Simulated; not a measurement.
# F on Ir(100): change of the work function, part 2 of 4

Wanted: Δφ(θ) for F/Ir(100), starting from the hollow site.

Plane-wave DFT, PBE, built-in PAW (the session's first sound run).

So far, work function, upper face (eV): step 2 (the clean slab) 5.56.

## Step 3: Adsorbate added, k-mesh 6×6×1, coverage 0.25 ML

System of this step: Ir16F (F/Ir(100)). The cell holds 17 atoms: 16 Ir and 1 F. Its edges and angles: a = 5.431 Å, b = 5.431 Å, c = 24.243 Å, α = 90.0°, β = 90.0°, γ = 90.0°. Vacuum lies along c.

The clean slab as it ended is repeated in the plane and the adsorbate is set on one face; the cell's size fixes the coverage, and the k-mesh shrinks with it to keep the sampling density about even. Adsorbate and upper layers relax, since the dipole depends on the height.

File input.yaml:

```yaml
crystal:
  lattice:
    - [5.4305800796, 0.0, 0.0]
    - [0.0, 5.4305800796, 0.0]
    - [0.0, 0.0, 24.2434852238]
  atoms:
    - { symbol: Ir, position: [0.25, 0.25, 0.3712337528] }
    - { symbol: Ir, position: [0.0, 0.0, 0.4504302867] }
    - { symbol: Ir, position: [0.25, 0.25, 0.5315890833] }
    - { symbol: Ir, position: [0.0, 0.0, 0.6081421498] }
    - { symbol: Ir, position: [0.25, 0.75, 0.3712337528] }
    - { symbol: Ir, position: [0.0, 0.5, 0.4504302867] }
    - { symbol: Ir, position: [0.25, 0.75, 0.5315890833] }
    - { symbol: Ir, position: [0.0, 0.5, 0.6081421498] }
    - { symbol: Ir, position: [0.75, 0.25, 0.3712337528] }
    - { symbol: Ir, position: [0.5, 0.0, 0.4504302867] }
    - { symbol: Ir, position: [0.75, 0.25, 0.5315890833] }
    - { symbol: Ir, position: [0.5, 0.0, 0.6081421498] }
    - { symbol: Ir, position: [0.75, 0.75, 0.3712337528] }
    - { symbol: Ir, position: [0.5, 0.5, 0.4504302867] }
    - { symbol: Ir, position: [0.75, 0.75, 0.5315890833] }
    - { symbol: Ir, position: [0.5, 0.5, 0.6081421498] }
    - { symbol: F, position: [0.25, 0.25, 0.6287662472] }
kpoints:
  mp_grid: { grid: [6, 6, 1] }
hamiltonian:
  xc: pbe
scf:
  occupations: { method: fermi_dirac, width: 0.1 }
  convergence: { dr2_threshold: 1.0e-08 }
efield:
  axis: 3
  dipole_correction: true
  ramp_position: 0.97
  ramp_width: 0.06
relax:
  f_tol: 0.02
  max_steps: 60
  constraints: [{ sites: [0, 1, 4, 5, 8, 9, 12, 13] }]
output:
  bader: true
  dos: { projected: true, e_range: [-8, 4] }
  write_potential: true
  write_density: true
  volumetric_format: npy
  elf: true
```

On the command line:

```bash
$ dft run input.yaml --threads 4 --pin off --max-ram 12288MiB --backend cpu --events-out ev --progress --plain --runs-dir out
```

Numbers of over 12 decimals in the logs are rounded to 6 here.

Output:

```text
[...]
Crystal: 17 atoms, lattice volume = 714.969 Å³
Basis set: ecut = 420 eV, 13957 PW (Γ), exchange–correlation on 80×80×360 points (8 copies of the dense FFT grid, shifted against one another)
Bands: 168, of which v1, the nominal top of the filled ones, is band 140 counted from 1 (139 counted from 0)
Symmetry: 8 space group operations
[...]
k-points: 10 of 36
[...]
SCF iter   1: F=—  HF=-191757.638787 eV  |F-HF|=—  |Δ(HF+E_count)|=         —  Δρ=1.49e-2  dr2=2.84e1  ethr=1.77e-3  p=0.059 e·Å  D=1.48e-2 V/Å  ΔV_dip=-0.36 eV  dr2_dipole=9.42e0  V_vac-E_F(+/−)=4.63/4.99 eV  ⟨swp⟩=8.1  Hψ=7132  notcnv=0  defer=32
[...]
SCF iter  11: F=-191757.250774 eV  HF=-191757.250773 eV  |F-HF|=3.93e-8  |Δ(HF+E_count)|=   8.21e-8  Δρ=3.47e-7  dr2=1.32e-9  ethr=3.58e-12  p=0.080 e·Å  D=2.04e-2 V/Å  ΔV_dip=-0.49 eV  dr2_dipole=1.03e-10  V_vac-E_F(+/−)=5.04/5.54 eV  ⟨swp⟩=18.5  Hψ=12890  notcnv=0
SCF 1 converged in 11 iterations: F = -191757.250774 eV  dr2 = 1.32e-9
[...]
relax step   1: F+E_penalty+E_count = -191757.25077351 eV  Δ(F+E_penalty+E_count) = +0.000e0 eV  max|allowed force component| = 8.874e0 eV/Å  Δτ_max = 0.0000 Å  (11 SCF iters, accepted)
[...]
SCF iter  10: F=-191759.666300 eV  HF=-191759.666300 eV  |F-HF|=9.20e-9  |Δ(HF+E_count)|=   1.41e-7  Δρ=4.96e-7  dr2=2.40e-9  ethr=3.58e-12  p=0.074 e·Å  D=1.87e-2 V/Å  ΔV_dip=-0.45 eV  dr2_dipole=7.04e-11  V_vac-E_F(+/−)=5.08/5.53 eV  ⟨swp⟩=17.1  Hψ=12847  notcnv=0
SCF 2 converged in 10 iterations: F = -191759.666300 eV  dr2 = 2.40e-9
relax step   2: F+E_penalty+E_count = -191759.66630036 eV  Δ(F+E_penalty+E_count) = -2.416e0 eV  max|allowed force component| = 5.670e0 eV/Å  Δτ_max = 0.1948 Å  (10 SCF iters, accepted)
SCF iter   1: F=—  HF=-191760.733075 eV  |F-HF|=—  |Δ(HF+E_count)|=         —  Δρ=7.18e-3  dr2=1.89e-1  ethr=1.06e-3  p=0.074 e·Å  D=1.87e-2 V/Å  ΔV_dip=-0.45 eV  dr2_dipole=6.69e-3  V_vac-E_F(+/−)=5.08/5.54 eV  ⟨swp⟩=4.2  Hψ=4321  notcnv=0  defer=45
[...]
SCF iter  10: F=-191760.707638 eV  HF=-191760.707638 eV  |F-HF|=7.62e-8  |Δ(HF+E_count)|=   2.35e-7  Δρ=1.03e-6  dr2=8.51e-9  ethr=3.58e-12  p=0.057 e·Å  D=1.45e-2 V/Å  ΔV_dip=-0.35 eV  dr2_dipole=5.52e-13  V_vac-E_F(+/−)=5.18/5.54 eV  ⟨swp⟩=14.4  Hψ=13298  notcnv=0
SCF 3 converged in 10 iterations: F = -191760.707638 eV  dr2 = 8.51e-9
relax step   3: F+E_penalty+E_count = -191760.70763829 eV  Δ(F+E_penalty+E_count) = -1.041e0 eV  max|allowed force component| = 3.852e0 eV/Å  Δτ_max = 0.1949 Å  (10 SCF iters, accepted)
[...]
relax step   4: F+E_penalty+E_count = -191761.35440674 eV  Δ(F+E_penalty+E_count) = -6.468e-1 eV  max|allowed force component| = 2.391e0 eV/Å  Δτ_max = 0.1950 Å  (10 SCF iters, accepted)
[...]
relax step   5: F+E_penalty+E_count = -191761.73069143 eV  Δ(F+E_penalty+E_count) = -3.763e-1 eV  max|allowed force component| = 1.184e0 eV/Å  Δτ_max = 0.1981 Å  (10 SCF iters, accepted)
[...]
relax step   6: F+E_penalty+E_count = -191761.87886925 eV  Δ(F+E_penalty+E_count) = -1.482e-1 eV  max|allowed force component| = 3.370e-1 eV/Å  Δτ_max = 0.1963 Å  (11 SCF iters, accepted)
SCF iter   1: F=—  HF=-191761.896867 eV  |F-HF|=—  |Δ(HF+E_count)|=         —  Δρ=1.76e-3  dr2=1.17e-1  ethr=3.89e-4  p=-0.042 e·Å  D=-1.06e-2 V/Å  ΔV_dip=0.26 eV  dr2_dipole=4.40e-2  V_vac-E_F(+/−)=5.82/5.56 eV  ⟨swp⟩=2.5  Hψ=2888  notcnv=0  defer=49
[...]
SCF iter  10: F=-191761.890760 eV  HF=-191761.890760 eV  |F-HF|=2.74e-8  |Δ(HF+E_count)|=   2.21e-8  Δρ=3.41e-7  dr2=1.31e-9  ethr=3.58e-12  p=-0.063 e·Å  D=-1.59e-2 V/Å  ΔV_dip=0.38 eV  dr2_dipole=1.68e-11  V_vac-E_F(+/−)=5.94/5.55 eV  ⟨swp⟩=15.9  Hψ=12368  notcnv=0
SCF 7 converged in 10 iterations: F = -191761.890760 eV  dr2 = 1.31e-9
relax step   7: F+E_penalty+E_count = -191761.89076045 eV  Δ(F+E_penalty+E_count) = -1.189e-2 eV  max|allowed force component| = 1.760e-2 eV/Å  Δτ_max = 0.0717 Å  (10 SCF iters, accepted)
NSCF: frozen V_eff on 10 k-points
[...]
WARN: The input density's exchange-correlation potential varies sharply where the density is thin. Do not read a vacuum level from v_tot or v_xc, or from such a field of the output density. On a cell that repeats whose density bears no net charge and no dipole along the vacuum's axis use v_es (v_loc + v_h of the components); under efield.dipole_correction with no amplitude use v_es + v_field, which holds any external [...]
SCF converged after 10 iterations
Free energy (F): -191761.890760 eV
[...]
Internal energy: -191761.106637 eV  (E = F + TS)
E sigma→0 (E₀):  -191761.498699 eV
Entropy (-TS):   -0.784124 eV (-46.125 meV/atom)
Fermi energy:    4.355864 eV
Dipole field:    D = -0.015857 V/Å  (p = -0.062654 e·Å, saw-weighted, corrected)
Work function:   Φ+ = 5.9383 eV   Φ− = 5.5538 eV
[...]
--- Forces (eV/Å), atoms counted from 1 ---
  atom   1  Ir     0.00000000     0.00000000     0.60956377
  atom   2  Ir    -0.05646858    -0.05646858    -0.61776156
  atom   3  Ir     0.00000000     0.00000000    -0.01760263
  atom   4  Ir    -0.01094727    -0.01094727    -0.00624069
  atom   5  Ir     0.00000000     0.00000000     0.59184827
  atom   6  Ir    -0.05646858     0.05646858    -0.61776156
  atom   7  Ir     0.00000000     0.00000000     0.01614534
  atom   8  Ir    -0.01094727     0.01094727    -0.00624069
  atom   9  Ir    -0.00000000     0.00000000     0.59184827
  atom  10  Ir     0.05646858    -0.05646858    -0.61776156
  atom  11  Ir    -0.00000000     0.00000000     0.01614534
  atom  12  Ir     0.01094727    -0.01094727    -0.00624069
  atom  13  Ir    -0.00000000     0.00000000     0.70046691
  atom  14  Ir     0.05646858     0.05646858    -0.61776156
  atom  15  Ir     0.00000000     0.00000000    -0.01750278
  atom  16  Ir     0.01094727     0.01094727    -0.00624069
  atom  17  F      0.00000000     0.00000000     0.00507869
  max |Σ_I F_I| component: 1.79e-5 eV/Å
--- Band table (eV; the first three rows and the last of 10) ---
  k-point 0: bands = [... 136 lower, 4.5388, 4.7658, 4.7953, 4.8974, 5.0370, 5.0820, 5.0995, 5.0995, ... 24 higher]
  k-point 1: bands = [... 136 lower, 4.6114, 4.6297, 4.6497, 4.7926, 4.8137, 4.8457, 4.8888, 4.9295, ... 24 higher]
  k-point 2: bands = [... 136 lower, 4.1859, 4.3652, 4.4075, 4.5150, 4.5494, 4.5822, 4.6186, 4.8441, ... 24 higher]
  k-point 9: bands = [... 136 lower, 3.1449, 3.1753, 3.1753, 3.8843, 3.9251, 4.0127, 4.0134, 4.0380, ... 24 higher]
--- Relaxed structure (7 steps of the walk, 7 accepted, 0 SCFs on fresh bases) ---
  F+E_penalty+E_count = -191761.89076045 eV   max|allowed force component| = 1.760e-2 eV/Å
  atoms:
    - { symbol: Ir, position: [0.250000, 0.250000, 0.3712337528] }
    - { symbol: Ir, position: [0.0, 0.0, 0.450430] }
    - { symbol: Ir, position: [0.250000, 0.250000, 0.531227] }
    - { symbol: Ir, position: [-0.00286512, -0.00286512, 0.608046] }
    - { symbol: Ir, position: [0.250000, 0.75, 0.3712337528] }
    - { symbol: Ir, position: [0.0, 0.500000, 0.450430] }
    - { symbol: Ir, position: [0.250000, 0.75, 0.530382] }
    - { symbol: Ir, position: [-0.00286512, 0.502865, 0.608046] }
    - { symbol: Ir, position: [0.75, 0.250000, 0.3712337528] }
    - { symbol: Ir, position: [0.500000, 0.0, 0.450430] }
    - { symbol: Ir, position: [0.75, 0.250000, 0.530382] }
    - { symbol: Ir, position: [0.502865, -0.00286512, 0.608046] }
    - { symbol: Ir, position: [0.75, 0.75, 0.3712337528] }
    - { symbol: Ir, position: [0.500000, 0.500000, 0.450430] }
    - { symbol: Ir, position: [0.75, 0.75, 0.533812] }
    - { symbol: Ir, position: [0.502865, 0.502865, 0.608046] }
    - { symbol: F, position: [0.250000, 0.250000, 0.672111] }
--- Bader charges: 17 sites ---
  site symbol  charge [e]  shift [e]
     0     Ir     -0.0531     0.0000
     1     Ir      0.0508     0.0000
     2     Ir      0.0608     0.0001
     3     Ir      0.0850     0.0001
     4     Ir     -0.0658     0.0000
     5     Ir      0.0508     0.0000
     6     Ir      0.0771     0.0001
     7     Ir      0.0850     0.0001
     8     Ir     -0.0658     0.0000
     9     Ir      0.0508     0.0000
    10     Ir      0.0771     0.0001
    11     Ir      0.0850     0.0001
    12     Ir     -0.0566     0.0000
    13     Ir      0.0508     0.0000
    14     Ir      0.0879     0.0000
    15     Ir      0.0850     0.0001
    16      F     -0.6050     0.0000
  estimated error of the sums over rays = 4.4e-4 e
```

It took 4.3 min on 4 threads of Arm Neoverse V2, shared host; peak memory 3 GiB.

This run has no spin polarisation although its electron count is odd.

Relaxation path:

| step | energy less that of the first step (eV) | largest force component (eV/Å) |
| --- | --- | --- |
| 1 | 0.0000 | 8.8736 |
| 2 | -2.4155 | 5.6697 |
| 3 | -3.4569 | 3.8522 |
| 4 | -4.1036 | 2.3908 |
| 5 | -4.4799 | 1.1843 |
| 6 | -4.6281 | 0.3370 |
| 7 | -4.6400 | 0.0176 |

The run keeps the 8 symmetry operations that it works with, so distortions that break them were not tested.

The atoms that moved most (Å):

| atom | dx | dy | dz | length |
| --- | --- | --- | --- | --- |
| F17 | 0.000 | 0.000 | 1.051 | 1.051 |
| Ir15 | 0.000 | 0.000 | 0.054 | 0.054 |
| Ir7 | 0.000 | 0.000 | -0.029 | 0.029 |
| Ir11 | 0.000 | 0.000 | -0.029 | 0.029 |
| Ir16 | 0.016 | 0.016 | -0.002 | 0.022 |
| Ir8 | -0.016 | 0.016 | -0.002 | 0.022 |
| Ir12 | 0.016 | -0.016 | -0.002 | 0.022 |
| Ir4 | -0.016 | -0.016 | -0.002 | 0.022 |

The relaxed structure:

```
Ir F
1.0
     5.43058    0.00000    0.00000
     0.00000    5.43058    0.00000
     0.00000    0.00000   24.24349
Ir F
16 1
Cartesian
  1.3576 1.3576 9.0000
  0.0000 0.0000 10.9200
  1.3576 1.3576 12.8788
  -0.0156 -0.0156 14.7412
  1.3576 4.0729 9.0000
  0.0000 2.7153 10.9200
  1.3576 4.0729 12.8583
  -0.0156 2.7308 14.7412
  4.0729 1.3576 9.0000
  2.7153 0.0000 10.9200
  4.0729 1.3576 12.8583
  2.7308 -0.0156 14.7412
  4.0729 4.0729 9.0000
  2.7153 2.7153 10.9200
  4.0729 4.0729 12.9415
  2.7308 2.7308 14.7412
  1.3576 1.3576 16.2943
```

Numbers from this step:

| Item | Value |
| --- | --- |
| energy at zero smearing | -191761.4987 eV |
| work function, upper face | 5.938 eV |
| work function, lower face | 5.554 eV |
| dipole along the normal | -0.06265 e·Å |
| step between the vacuum levels | 0.3844 eV |

Running mean over 1.92 Å of the planar mean; the ramp of the sawtooth is left out. The electron's electrostatic potential energy less the Fermi level by z:

| z (Å) | electron's electrostatic potential energy less the Fermi level (eV) |
| --- | --- |
| 3 | 5.55 |
| 4 | 5.55 |
| 5 | 5.55 |
| 6 | 5.50 |
| 7 | 4.74 |
| 8 | -3.51 |
| 9 | -12.3 |
| 10 | -13.2 |
| 11 | -13.3 |
| 12 | -13.0 |
| 13 | -13.7 |
| 14 | -14.0 |
| 15 | -11.8 |
| 16 | -1.37 |
| 17 | 4.57 |
| 18 | 5.88 |
| 19 | 5.94 |
| 20 | 5.94 |
| 21 | 5.94 |

The density of states has structure finer than the step of the table below, so its rows give means over 0.5 eV, whole bins alone (the curve runs from -8 to 1.98 eV). Peaks (eV: height): -5.20: 38.3, -3.52: 33.6, -3.40: 59.3, -3.28: 40.1, -3.07: 41.1, -2.05: 37.1, 0.99: 34.7.

The density of states by energy, zero at the Fermi level; means over each step:

energy (eV), density of states (states/eV a cell) and a bar from the least value:
```
     -7.5        7.6 
     -7.0       12.0 ########
     -6.5       17.5 #################
     -6.0       19.0 ####################
     -5.5       16.4 ###############
     -5.0       18.7 ###################
     -4.5       20.8 #######################
     -4.0       18.3 ##################
     -3.5       25.1 ##############################
     -3.0       20.7 ######################
     -2.5       15.3 #############
     -2.0       23.4 ###########################
     -1.5       19.8 #####################
     -1.0       21.1 #######################
     -0.5       20.3 ######################
      0.0       24.6 #############################
      0.5       18.5 ###################
      1.0       21.5 ########################
      1.5        8.7 ##
```

Projected DOS per atom over height of the atomic layer and energy from the Fermi level. Layers: Ir4 Ir4 Ir4 Ir4 F from below.

Ten even steps from '0' (0.03 states/eV) to '9' (3.18 states/eV), each cell a mean:
```
10000
12220
34430
33340
53350
52240
53250
43240
63240
52240
41240
45541
33432
23323
33329
23229
23222
24321
13521
03410
02210
00000
```
Columns: height of the atomic layer (Å) from 9 to 16.3 (not evenly spaced); rows upwards: energy from the Fermi level (eV) from -7.96 to 1.95.

Electrostatic potential energy in the ca plane at fractional y = 0.250, with atoms of Ir and F within 0.2 Å of it. With pseudopotentials it is smooth inside the atoms' cores, unlike the true potential.

Values in eV, 8 rows by 16 columns, each cell a mean:
```
  6 -14  -3   4   2 -16   0   4   8  10  10  10  10  10  10  10
 -1 -55 -27   6  -9 -58 -17   7   9  10  10  10  10  10  10  10
  1 -47 -21   6  -6 -51 -13   6   9  10  10  10  10  10  10  10
  7  -4   1   3   3  -6   2   3   7  10  10  10  10  10  10  10
  6 -14  -3   4   2 -16  -1   4   5   8  10  10  10  10  10  10
 -1 -55 -27   6  -8 -58 -19   6 -17 -14  10  10  10  10  10  10
  1 -47 -21   6  -5 -51 -14   6 -10  -7  10  10  10  10  10  10
  7  -4   1   3   3  -5   2   3   7  10  10  10  10  10  10  10
```
Columns run along c (16.0 Å, from fractional 0.31 to 0.97 of the cell; values clipped at the 3rd and 97th percentile), rows up along a (5.4 Å). Atoms in or near the plane, at fractional coordinates: Ir at (0.37, 0.25), Ir at (0.53, 0.25), Ir at (0.37, 0.75), Ir at (0.53, 0.75), F at (0.67, 0.25).

Valence density in the ca plane at fractional y = 0.250, with atoms of Ir and F within 0.2 Å of it. It is the smooth field of the valence electrons, not physical close to the nuclei.

Ten steps, logarithmic in the rise over the least value, from '0' (0 e/Å³) to '9' (12 e/Å³), each cell a mean:
```
01234432233223343323322100000000000000000000
02367753222235676432221100000000000000000000
12589974222247898632211000000000000000000000
12689974222247998632111000000000000000000000
02478864222236887532211000000000000000000000
01345543222233554322221100000000000000000000
01233322233322333223322100000000000000000000
01234432233223343323322221000000000000000000
02367753222234676432222454210000000000000000
12589974222237898632124798520000000000000000
12689974222247998632124899520000000000000000
12478864222236887532223576410000000000000000
01345543222233554322222233100000000000000000
01233322233322333223322110000000000000000000
```
Columns run along c (16.0 Å, from fractional 0.31 to 0.97 of the cell), rows up along a (5.4 Å). Atoms in or near the plane, at fractional coordinates: Ir at (0.37, 0.25), Ir at (0.53, 0.25), Ir at (0.37, 0.75), Ir at (0.53, 0.75), F at (0.67, 0.25).

ELF in the ca plane at fractional y = 0.250, with atoms of Ir and F within 0.2 Å of it. It is the smooth field of the valence electrons, not physical close to the nuclei.

Values, 8 rows by 16 columns, each cell a mean:
```
0.25 0.40 0.30 0.30 0.29 0.38 0.29 0.32 0.18 0.02 0.00 0.00 0.00 0.00 0.00 0.00
0.29 0.58 0.47 0.19 0.34 0.58 0.40 0.22 0.15 0.03 0.00 0.00 0.00 0.00 0.00 0.00
0.27 0.58 0.43 0.22 0.32 0.58 0.36 0.25 0.16 0.03 0.00 0.00 0.00 0.00 0.00 0.00
0.27 0.36 0.28 0.32 0.30 0.33 0.28 0.34 0.17 0.03 0.00 0.00 0.00 0.00 0.00 0.00
0.25 0.40 0.29 0.29 0.29 0.37 0.29 0.26 0.31 0.41 0.07 0.00 0.00 0.00 0.00 0.00
0.29 0.58 0.47 0.19 0.33 0.58 0.41 0.15 0.61 0.73 0.19 0.01 0.00 0.00 0.00 0.00
0.27 0.58 0.43 0.22 0.31 0.58 0.37 0.17 0.58 0.71 0.16 0.01 0.00 0.00 0.00 0.00
0.27 0.36 0.28 0.32 0.30 0.32 0.28 0.30 0.21 0.24 0.04 0.00 0.00 0.00 0.00 0.00
```
Columns run along c (16.0 Å, from fractional 0.31 to 0.97 of the cell), rows up along a (5.4 Å). Atoms in or near the plane, at fractional coordinates: Ir at (0.37, 0.25), Ir at (0.53, 0.25), Ir at (0.37, 0.75), Ir at (0.53, 0.75), F at (0.67, 0.25).

The relaxation took 7 steps and lowered the energy by 4.6 eV; the largest force on the free atoms ends at 0.018 eV/Å.

By hand: a sheet of dipoles makes a step −p/(ε₀A) in the electron's potential. With e/ε₀ = 180.95 V·Å, p = -0.06265 e·Å and A = 29.49 Å², that is −180.95 × (-0.06265) / 29.49 = +0.384 eV, and the two vacuum levels of the run differ by +0.384 eV.

The covered face has 5.94 eV, +0.38 eV against the clean one; the bare back face has moved by -0.02 eV, a measure of how thin the slab is.

(Continued in part 3 of 4.)

[Logs are printed without paths, hosts, clocks, repeated set-up lines and the standing remarks that a program may print on its own settings, such as how far it seeks lower states.]

[Hosts, paths, dates, database ids (printed as entryN), source tags and the programs' standing remarks are cut or masked in the printed files.]

[Maps of the electrostatic potential energy from the program leave out the sawtooth potential of an applied field or a dipole correction, so their vacuum need not be flat; planar profiles and work functions include it.]

[The density of states shown here was stored with 400 of the rows of the run's finer table, so its peaks can read low, often by over a quarter, or be missed, and its means over a window can be off by a tenth or more.]
